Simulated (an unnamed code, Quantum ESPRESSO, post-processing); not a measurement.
# honeycomb GeS, 1 layer in a field-effect set-up, part 5 of 7

Wanted: induced charge and band edges of honeycomb GeS, 1 layer beside a charged plate.

Quantum ESPRESSO 7.5; plane-wave DFT, PBE, GBRV ultrasoft pseudopotentials; geometry by the unnamed code with PAW datasets.

So far. Step 7 (Ground state: charge -0.0422 e against a gate): The run needed 12 iterations to bring the estimated error under 1e-07 Ry. Step 8 (Valence density): The density integrates to 20.042 electrons, as the 20.04 of the input ask.

**12. Density by pp.x**

g2.rho.in reads:

```
&inputpp
  prefix = 'g2'
  outdir = './out'
  filplot = 'g2.rho.dat'
  plot_num = 0
/
```

Run with:

```bash
> OMP_NUM_THREADS=1 mpirun -n 4 pp.x -in g2.rho.in > g2.rho.out
```

Numbers from this step:

```
electrons by integration : 19.96 e
```

**13. Potential by pp.x**

The vacuum level is read from the electrostatic potential (plot_num = 11), averaged over planes.

g2.pot.in reads:

```
&inputpp
  prefix = 'g2'
  outdir = './out'
  filplot = 'g2.pot.dat'
  plot_num = 11
/
```

Run with:

```bash
> OMP_NUM_THREADS=1 mpirun -n 4 pp.x -in g2.pot.in > g2.pot.out
```

**14. Bands along a path: charge 0.0422 e against a gate**

g2.bands.in reads:

```
&control
  prefix = 'g2.bands'
  outdir = './out'
  pseudo_dir = './pseudo'
  calculation = 'bands'
  tefield = .true.
  dipfield = .true.
  gate = .true.
/
&system
  ibrav = 0
  nat = 2
  ntyp = 2
  ecutwfc = 40
  ecutrho = 200
  occupations = 'smearing'
  smearing = 'fd'
  degauss = 0.004
  edir = 3
  emaxpos = 0.236288
  eopreg = 0.01
  eamp = 0.0
  zgate = 0.248288
  block = .true.
  block_1 = 0.162671
  block_2 = 0.333904
  block_height = 2.0
  tot_charge = 0.0422
  nbnd = 16
/
&electrons
  conv_thr = 1e-07
  mixing_beta = 0.4
  electron_maxstep = 120
  mixing_mode = 'local-TF'
/
ATOMIC_SPECIES
  S   32.0600  s_pbe_v1.4.uspp.F.UPF
  Ge  72.6300  ge_pbe_v1.4.uspp.F.UPF
CELL_PARAMETERS angstrom
  3.49055984161745 0.00000000000000 -0.00000000000000
  -1.74527992080872 3.02291349627050 -0.00000000000000
  -0.00000000000000 -0.00000000000000 23.36000000000000
ATOMIC_POSITIONS crystal
  S   0.666666666667 0.333333333333 0.471000136481
  Ge  0.333333333333 0.666666666667 0.528999863519
K_POINTS crystal_b
4
  0.0000000000 0.0000000000 0.0000000000 14
  0.5000000000 0.0000000000 0.0000000000 14
  0.3333333333 0.3333333333 0.0000000000 14
  0.0000000000 0.0000000000 0.0000000000 1
```

Run with:

```bash
> cp -r out/g2.save out/g2.bands.save
> cp out/g2.xml out/g2.bands.xml
> OMP_NUM_THREADS=1 mpirun -n 4 pw.x -nk 4 -in g2.bands.in > g2.bands.out
```

What it wrote:

```text
[banner, memory and clock lines left out]
Program PWSCF v.7.5 starts
[citation notice left out]

[...]
Message from routine setup:
[...]
bravais-lattice index     =            0
     lattice parameter (alat)  =       6.5962  a.u.
     unit-cell volume          =    1663.3753 (a.u.)^3
     number of atoms/cell      =            2
     number of atomic types    =            2
     number of electrons       =        19.96
     number of Kohn-Sham states=           16
     kinetic-energy cutoff     =      40.0000  Ry
     charge density cutoff     =     200.0000  Ry
     Exchange-correlation=  SLA  PW   PBX  PBC
                           (   1   4   3   4   0   0   0)

[...]
PseudoPot. # 1 for S  read from file:
     ./pseudo/s_pbe_v1.4.uspp.F.UPF
     Pseudo is Ultrasoft + core correction, Zval =  6.0
     Generated by new atomic code, or converted to UPF format
     Using radial grid of  907 points,  6 beta functions with:
                l(1) =   0
                l(2) =   0
                l(3) =   1
                l(4) =   1
                l(5) =   2
                l(6) =   2
     Q(r) pseudized with  8 coefficients,  rinner =    1.300   1.300   1.300
                                                       1.300   1.300

     PseudoPot. # 2 for Ge read from file:
     ./pseudo/ge_pbe_v1.4.uspp.F.UPF
     Pseudo is Ultrasoft + core correction, Zval = 14.0
     Generated by new atomic code, or converted to UPF format
     Using radial grid of  873 points,  6 beta functions with:
                l(1) =   0
                l(2) =   0
                l(3) =   1
                l(4) =   1
                l(5) =   2
                l(6) =   2
     Q(r) pseudized with  8 coefficients,  rinner =    1.400   1.400   1.400
                                                       1.400   1.400

     atomic species   valence    mass     pseudopotential
     S                 6.00    32.06000     S ( 1.00)
     Ge               14.00    72.63000     Ge( 1.00)

      6 Sym. Ops. (no inversion) found

                                    s                        frac. trans.

      isym =  1     identity

 cryst.   s( 1) = (     1          0          0      )
                  (     0          1          0      )
                  (     0          0          1      )

 cart.    s( 1) = (  1.0000000 -0.0000000  0.0000000 )
                  (  0.0000000  1.0000000  0.0000000 )
                  (  0.0000000  0.0000000  1.0000000 )

      isym =  2     120 deg rotation - cryst. axis [0,0,1]

 cryst.   s( 2) = (     0          1          0      )
                  (    -1         -1          0      )
                  (     0          0          1      )

 cart.    s( 2) = ( -0.5000000 -0.8660254  0.0000000 )
                  (  0.8660254 -0.5000000  0.0000000 )
                  (  0.0000000  0.0000000  1.0000000 )

      isym =  3     120 deg rotation - cryst. axis [0,0,-1]

 cryst.   s( 3) = (    -1         -1          0      )
                  (     1          0          0      )
                  (     0          0          1      )

 cart.    s( 3) = ( -0.5000000  0.8660254  0.0000000 )
                  ( -0.8660254 -0.5000000  0.0000000 )
                  (  0.0000000  0.0000000  1.0000000 )

      isym =  4     inv. 180 deg rotation - cart. axis [1,0,0]

 cryst.   s( 4) = (    -1          0          0      )
                  (     1          1          0      )
                  (     0          0          1      )

 cart.    s( 4) = ( -1.0000000  0.0000000  0.0000000 )
                  (  0.0000000  1.0000000  0.0000000 )
                  (  0.0000000  0.0000000  1.0000000 )

      isym =  5     inv. 180 deg rotation - cryst. axis [0,1,0]

 cryst.   s( 5) = (     1          1          0      )
                  (     0         -1          0      )
                  (     0          0          1      )

 cart.    s( 5) = (  0.5000000  0.8660254  0.0000000 )
                  (  0.8660254 -0.5000000  0.0000000 )
                  (  0.0000000  0.0000000  1.0000000 )

      isym =  6     inv. 180 deg rotation - cryst. axis [1,1,0]

 cryst.   s( 6) = (     0         -1          0      )
                  (    -1          0          0      )
                  (     0          0          1      )

 cart.    s( 6) = (  0.5000000 -0.8660254  0.0000000 )
                  ( -0.8660254 -0.5000000  0.0000000 )
                  (  0.0000000  0.0000000  1.0000000 )

[...]
number of k points=    43  Fermi-Dirac smearing, width (Ry)=  0.0040
[...]
Dense  grid:    79381 G-vectors     FFT dimensions: (  30,  30, 200)

     Smooth grid:    56739 G-vectors     FFT dimensions: (  27,  27, 180)

     Adding charged plate to compensate the charge of the system - add_gatefield
     see PRB 89, 245406 (2014), works only for 2D systems perpendicular to z
                                i.e. 3rd lattice vector is (0,0,c)

        prefactor of the potential in [Ha a.u.]:     0.007037
               position of the gate within cell:     0.24829
         ion-gate + gate-gate contribution to the total energy:     2.405828
                         gate-gate contribution:     0.002185

        Adding potential to prevent charge spilling into region of the gate
        Potential is linearly increased and decreased within the first/last eopreg of block_size
        block_size =  0.17123 in units of unit cell length
        block_height =  2.00000 in Ry

     The potential is recalculated from file :
     ./out/g2.bands.save/charge-density

     negative rho (up, down):  7.391E-05 0.000E+00

     Adding external electric field

     Computed dipole along edir(3) :
        Elec. dipole         -1.5282 Ry au,         -3.8843 Debye
        Ion. dipole          -1.5251 Ry au,         -3.8763 Debye
        Dipole                0.4168 Ry au,          1.0594 Debye
        Dipole field          0.0031 Ry au,

        Potential amp.       -0.2752 Ry
        Total length         43.7026 bohr

     Starting wfcs are   13 randomized atomic wfcs +    3 random wfcs

     Band Structure Calculation
     Davidson diagonalization with overlap

     Computing kpt #:     1  of    11 on this pool

     Computing kpt #:     2  of    11 on this pool

     Computing kpt #:     3  of    11 on this pool

     Computing kpt #:     4  of    11 on this pool

     Computing kpt #:     5  of    11 on this pool

     Computing kpt #:     6  of    11 on this pool

     Computing kpt #:     7  of    11 on this pool

     Computing kpt #:     8  of    11 on this pool

     Computing kpt #:     9  of    11 on this pool

     Computing kpt #:    10  of    11 on this pool

     Computing kpt #:    11  of    11 on this pool

     ethr =  5.01E-10,  avg # of iterations = 60.9

     End of band structure calculation

          k = 0.0000 0.0000 0.0000 (  7157 PWs)   bands (ev):

   -27.6456 -27.6456 -27.5867 -27.5867 -27.5767 -17.5995 -10.2731  -4.5116
    -4.5116  -4.3471  -1.0710   1.0706   1.0706   1.2844   1.7607   2.5860

          k = 0.0357 0.0206 0.0000 (  7167 PWs)   bands (ev):

   -27.6457 -27.6454 -27.5869 -27.5868 -27.5765 -17.5844 -10.2665  -4.6486
    -4.5354  -4.3164  -0.9866   1.0190   1.0949   1.3088   1.7828   2.6077

[...]
```

Read from the output:

* valence top, on the run's zero: -4.080 eV
* conduction bottom, on the run's zero: -1.597 eV
* gap by band count: 2.483 eV

Band numbers count within the set of bands kept for display. The electronic bands at the labelled points (eV, zero at the Fermi level; v1 is the highest filled band, c1 the lowest empty one):

| point | v4 | v3 | v2 | v1 | c1 | c2 | c3 | c4 |
| --- | --- | --- | --- | --- | --- | --- | --- | --- |
| Γ | -6.30 | -0.54 | -0.54 | -0.37 | 2.90 | 5.04 | 5.04 | 5.26 |
| halfway | -6.28 | -3.04 | -1.32 | -0.14 | 2.73 | 4.97 | 5.56 | 6.29 |
| M | -7.47 | -3.06 | -1.91 | -0.97 | 2.45 | 4.06 | 5.49 | 7.17 |
| halfway | -7.40 | -3.45 | -2.43 | -0.84 | 2.88 | 4.84 | 4.85 | 7.70 |
| K | -7.37 | -4.12 | -2.29 | -0.83 | 2.57 | 4.76 | 5.73 | 9.06 |
| halfway | -6.38 | -3.05 | -2.13 | -0.12 | 3.27 | 4.78 | 5.36 | 6.61 |
| Γ | -6.30 | -0.54 | -0.54 | -0.37 | 2.90 | 5.04 | 5.04 | 5.26 |

The electronic bands as a text plot (rows in eV, shown from -7.5 to 6.6 only):

```
    6.3 |+    +++++++                                 +++++++   +
    5.7 |+++++++++++++++++++++++      ++++++++++++++     ++++++++
    5.1 |++++++++++++           ++++++              +++++++++++++
    4.5 |    +++     +++++      +++ ++++++++++++++++++   ++++
    3.9 |                 ++++++
    3.3 |  ++++++                              +++++++++++++++
    2.8 |++      ++++         +++++++++++++++++               +++
    2.2 |            +++++++++
    1.6 |
    1.0 |
    0.4 |
   -0.2 |***************                       ******************
   -0.7 |********       ***********************            ******
   -1.3 |    *   ******                                 ******
   -1.9 |     **       *********                    **** **
   -2.5 |       ***             ***************    *    *
   -3.1 |          ****************            *********
   -3.7 |                          ***      ***
   -4.3 |                             ******
   -4.8 |
   -5.4 |
   -6.0 |***********                                  ***********
   -6.6 |           ****                         *****
   -7.2 |               *************************
         Γ                   M           K                      Γ
```

Along this path the valence top lies between K and Γ and the conduction bottom between Γ and M.

**15. Induced charge**

The planar mean by z:

| z (Å) | planar mean (e/Å³) |
| --- | --- |
| 5 | -4.8e-8 |
| 6 | -6.7e-7 |
| 7 | -1.1e-5 |
| 8 | -1.0e-4 |
| 9 | -6.6e-4 |
| 10 | -0.00274 |
| 11 | -3.4e-4 |
| 12 | 3.4e-4 |
| 13 | -2.6e-4 |
| 14 | -7.8e-5 |
| 15 | -3.6e-7 |
| 16 | 1.0e-6 |
| 17 | 1.9e-7 |

Table of running integral, electrons below z by z:

z (Å), running integral, electrons below z (e/Å²) and a bar from the least value:
```
        6    0.00000 ##############################
        7    0.00000 ##############################
        8   -0.00006 ##############################
        9   -0.00039 ###########################
       10   -0.00216 ##############
       11   -0.00373 ##
       12   -0.00401 
       13   -0.00377 ##
       14   -0.00398 
       15   -0.00400 
       16   -0.00400 
       17   -0.00400 
       18   -0.00400 
       19   -0.00400 
       20   -0.00400 
       21   -0.00400 
       22   -0.00400 
       23   -0.00400
```

**16. SCF with pw.x: charge -0.1055 e against a gate**

g3.in reads:

```
&control
  prefix = 'g3'
  outdir = './out'
  pseudo_dir = './pseudo'
  calculation = 'scf'
  tprnfor = .true.
  tefield = .true.
  dipfield = .true.
  gate = .true.
/
&system
  ibrav = 0
  nat = 2
  ntyp = 2
  ecutwfc = 40
  ecutrho = 200
  occupations = 'smearing'
  smearing = 'fd'
  degauss = 0.004
  edir = 3
  emaxpos = 0.236288
  eopreg = 0.01
  eamp = 0.0
  zgate = 0.248288
  block = .true.
  block_1 = 0.162671
  block_2 = 0.333904
  block_height = 2.0
  tot_charge = -0.1055
  nbnd = 16
/
&electrons
  conv_thr = 1e-07
  mixing_beta = 0.4
  electron_maxstep = 120
  mixing_mode = 'local-TF'
  startingpot = 'file'
/
ATOMIC_SPECIES
  S   32.0600  s_pbe_v1.4.uspp.F.UPF
  Ge  72.6300  ge_pbe_v1.4.uspp.F.UPF
CELL_PARAMETERS angstrom
  3.49055984161745 0.00000000000000 -0.00000000000000
  -1.74527992080872 3.02291349627050 -0.00000000000000
  -0.00000000000000 -0.00000000000000 23.36000000000000
ATOMIC_POSITIONS crystal
  S   0.666666666667 0.333333333333 0.471000136481
  Ge  0.333333333333 0.666666666667 0.528999863519
K_POINTS automatic
  12 12 1 0 0 0
```

Run with:

```bash
> cp -r out/g2.save out/g3.save
> OMP_NUM_THREADS=1 mpirun -n 4 pw.x -nk 4 -in g3.in > g3.out
```

What it wrote:

```text
[banner, memory and clock lines left out]
Program PWSCF v.7.5 starts
[...]
Message from routine setup:
[...]
number of electrons       =        20.11
     number of Kohn-Sham states=           16
     kinetic-energy cutoff     =      40.0000  Ry
     charge density cutoff     =     200.0000  Ry
[...]
number of k points=    19  Fermi-Dirac smearing, width (Ry)=  0.0040
[...]
Dense  grid:    79381 G-vectors     FFT dimensions: (  30,  30, 200)
[...]
The initial density is read from file :
[...]
negative rho (up, down):  7.445E-05 0.000E+00
[...]
Starting wfcs are   13 randomized atomic wfcs +    3 random wfcs
[...]
negative rho (up, down):  8.830E-03 0.000E+00
[...]
estimated scf accuracy    <       0.64985454 Ry
[...]
negative rho (up, down):  2.731E-02 0.000E+00
[...]
estimated scf accuracy    <       0.29483907 Ry
[...]
negative rho (up, down):  2.782E-02 0.000E+00
[...]
estimated scf accuracy    <       0.00973112 Ry
[...]
negative rho (up, down):  2.770E-02 0.000E+00
[...]
estimated scf accuracy    <       0.00521765 Ry
[...]
negative rho (up, down):  2.301E-02 0.000E+00
[...]
estimated scf accuracy    <       0.00162826 Ry
[...]
negative rho (up, down):  1.755E-02 0.000E+00
[...]
estimated scf accuracy    <       0.00141405 Ry
[...]
negative rho (up, down):  8.947E-03 0.000E+00
[...]
estimated scf accuracy    <       0.00108245 Ry
[...]
negative rho (up, down):  7.728E-03 0.000E+00
[...]
estimated scf accuracy    <       0.00054620 Ry
[...]
negative rho (up, down):  5.352E-03 0.000E+00
[...]
estimated scf accuracy    <       0.00026458 Ry
[...]
negative rho (up, down):  2.879E-03 0.000E+00
[...]
estimated scf accuracy    <       0.00004690 Ry
[...]
negative rho (up, down):  2.000E-03 0.000E+00
[...]
estimated scf accuracy    <       0.00001827 Ry
[...]
negative rho (up, down):  5.874E-04 0.000E+00
[...]
estimated scf accuracy    <       0.00000906 Ry
[...]
negative rho (up, down):  2.461E-04 0.000E+00
[...]
estimated scf accuracy    <       0.00000152 Ry
[...]
negative rho (up, down):  9.079E-05 0.000E+00
[...]
estimated scf accuracy    <       0.00000095 Ry
[...]
negative rho (up, down):  7.974E-05 0.000E+00
[...]
Total length         43.7026 bohr
[...]
estimated scf accuracy    <       0.00000020 Ry
[...]
negative rho (up, down):  7.114E-05 0.000E+00
[...]
Computed dipole along edir(3) :
[...]
Dipole               -0.7515 Ry au,         -1.9101 Debye
        Dipole field         -0.0057 Ry au,
        Potential amp.        0.4962 Ry
        Total length         43.7026 bohr
[...]
the Fermi energy is    -0.7112 ev
!    total energy              =    -242.94540143 Ry
     estimated scf accuracy    <       0.00000006 Ry
     smearing contrib. (-TS)   =      -0.00065872 Ry
     internal energy E=F+TS    =    -242.94474271 Ry
[...]
one-electron contribution =    -902.38804789 Ry
     hartree contribution      =     461.18943165 Ry
     xc contribution           =     -66.68607925 Ry
     ewald contribution        =     270.91202383 Ry
     electric field correction =       0.00426654 Ry
     gate field correction     =      -5.97633759 Ry
     convergence has been achieved in  16 iterations
     negative rho (up, down):  7.114E-05 0.000E+00
[...]
Total force =     0.007715     Total SCF correction =     0.000769
[...]
```

Numbers from this step:

```
Fermi energy : -0.7112 eV
```

**17. Density by pp.x**

g3.rho.in reads:

```
&inputpp
  prefix = 'g3'
  outdir = './out'
  filplot = 'g3.rho.dat'
  plot_num = 0
/
```

Run with:

```bash
> OMP_NUM_THREADS=1 mpirun -n 4 pp.x -in g3.rho.in > g3.rho.out
```

Read from the output:

```
electrons by integration : 20.11 e
```

**18. Electrostatic potential**

g3.pot.in reads:

```
&inputpp
  prefix = 'g3'
  outdir = './out'
  filplot = 'g3.pot.dat'
  plot_num = 11
/
```

Run with:

```bash
> OMP_NUM_THREADS=1 mpirun -n 4 pp.x -in g3.pot.in > g3.pot.out
```

Each curve counts from the Fermi level of its own run.

The runs together. Potential energy against z:

| z (Å) | 4.0×10¹³ electrons per cm² (eV) | 4.0×10¹³ holes per cm² (eV) | 1.00×10¹⁴ electrons per cm² (eV) |
| --- | --- | --- | --- |
| 0.0 | 3.41 | 5.62 | 3.42 |
| 0.5 | 3.41 | 5.62 | 3.42 |
| 1.0 | 3.41 | 5.62 | 3.42 |
| 1.5 | 3.41 | 5.62 | 3.42 |
| 2.0 | 3.41 | 5.62 | 3.42 |
| 2.5 | 3.41 | 5.62 | 3.42 |
| 3.0 | 3.41 | 5.62 | 3.42 |
| 3.5 | 3.41 | 5.62 | 3.42 |
| 4.0 | 25.1 | 27.4 | 25.2 |
| 4.5 | 30.6 | 32.8 | 30.6 |
| 5.0 | 30.6 | 32.8 | 30.6 |
| 5.5 | 30.5 | 33.0 | 30.4 |
| 6.0 | 28.4 | 36.5 | 24.2 |
| 6.5 | 28.8 | 36.1 | 25.1 |
| 7.0 | 29.1 | 35.7 | 26.0 |
| 7.5 | 28.9 | 34.8 | 26.3 |
| 8.0 | 2.64 | 7.81 | 0.574 |
| 8.5 | 2.99 | 7.44 | 1.45 |
| 9.0 | 3.27 | 7.03 | 2.24 |
| 9.5 | 3.28 | 6.41 | 2.68 |
| 10.0 | 2.00 | 4.66 | 1.73 |
| 10.5 | -4.50 | -2.10 | -4.61 |
| 11.0 | -12.4 | -10.1 | -12.5 |
| 11.5 | -8.68 | -6.41 | -8.68 |
| 12.0 | -9.22 | -6.96 | -9.22 |
| 12.5 | -9.33 | -7.08 | -9.33 |
| 13.0 | -3.94 | -1.71 | -3.93 |
| 13.5 | 1.35 | 3.57 | 1.36 |
| 14.0 | 2.86 | 5.07 | 2.87 |
| 14.5 | 3.26 | 5.47 | 3.27 |
| 15.0 | 3.37 | 5.58 | 3.38 |
| 15.5 | 3.40 | 5.61 | 3.41 |
| 16.0 | 3.41 | 5.62 | 3.41 |
| 16.5 | 3.41 | 5.62 | 3.42 |
| 17.0 | 3.41 | 5.62 | 3.42 |
| 17.5 | 3.41 | 5.62 | 3.42 |
| 18.0 | 3.41 | 5.62 | 3.42 |
| 18.5 | 3.41 | 5.62 | 3.42 |
| 19.0 | 3.41 | 5.62 | 3.42 |
| 19.5 | 3.41 | 5.62 | 3.42 |
| 20.0 | 3.41 | 5.62 | 3.42 |
| 20.5 | 3.41 | 5.62 | 3.42 |
| 21.0 | 3.41 | 5.62 | 3.42 |
| 21.5 | 3.41 | 5.62 | 3.42 |
| 22.0 | 3.41 | 5.62 | 3.42 |
| 22.5 | 3.41 | 5.62 | 3.42 |
| 23.0 | 3.41 | 5.62 | 3.42 |

(Part 5 of 7 ends here.)

[Logs are printed without paths, hosts, clocks, repeated set-up lines and the standing remarks that a program may print on its own settings, such as how far it seeks lower states.]

[Hosts, paths, dates, database ids (printed as entryN), source tags and the programs' standing remarks are cut or masked in the printed files.]

[Maps of the electrostatic potential energy from the unnamed code leave out the sawtooth potential of an applied field or a dipole correction, so their vacuum need not be flat; planar profiles and work functions include it.]
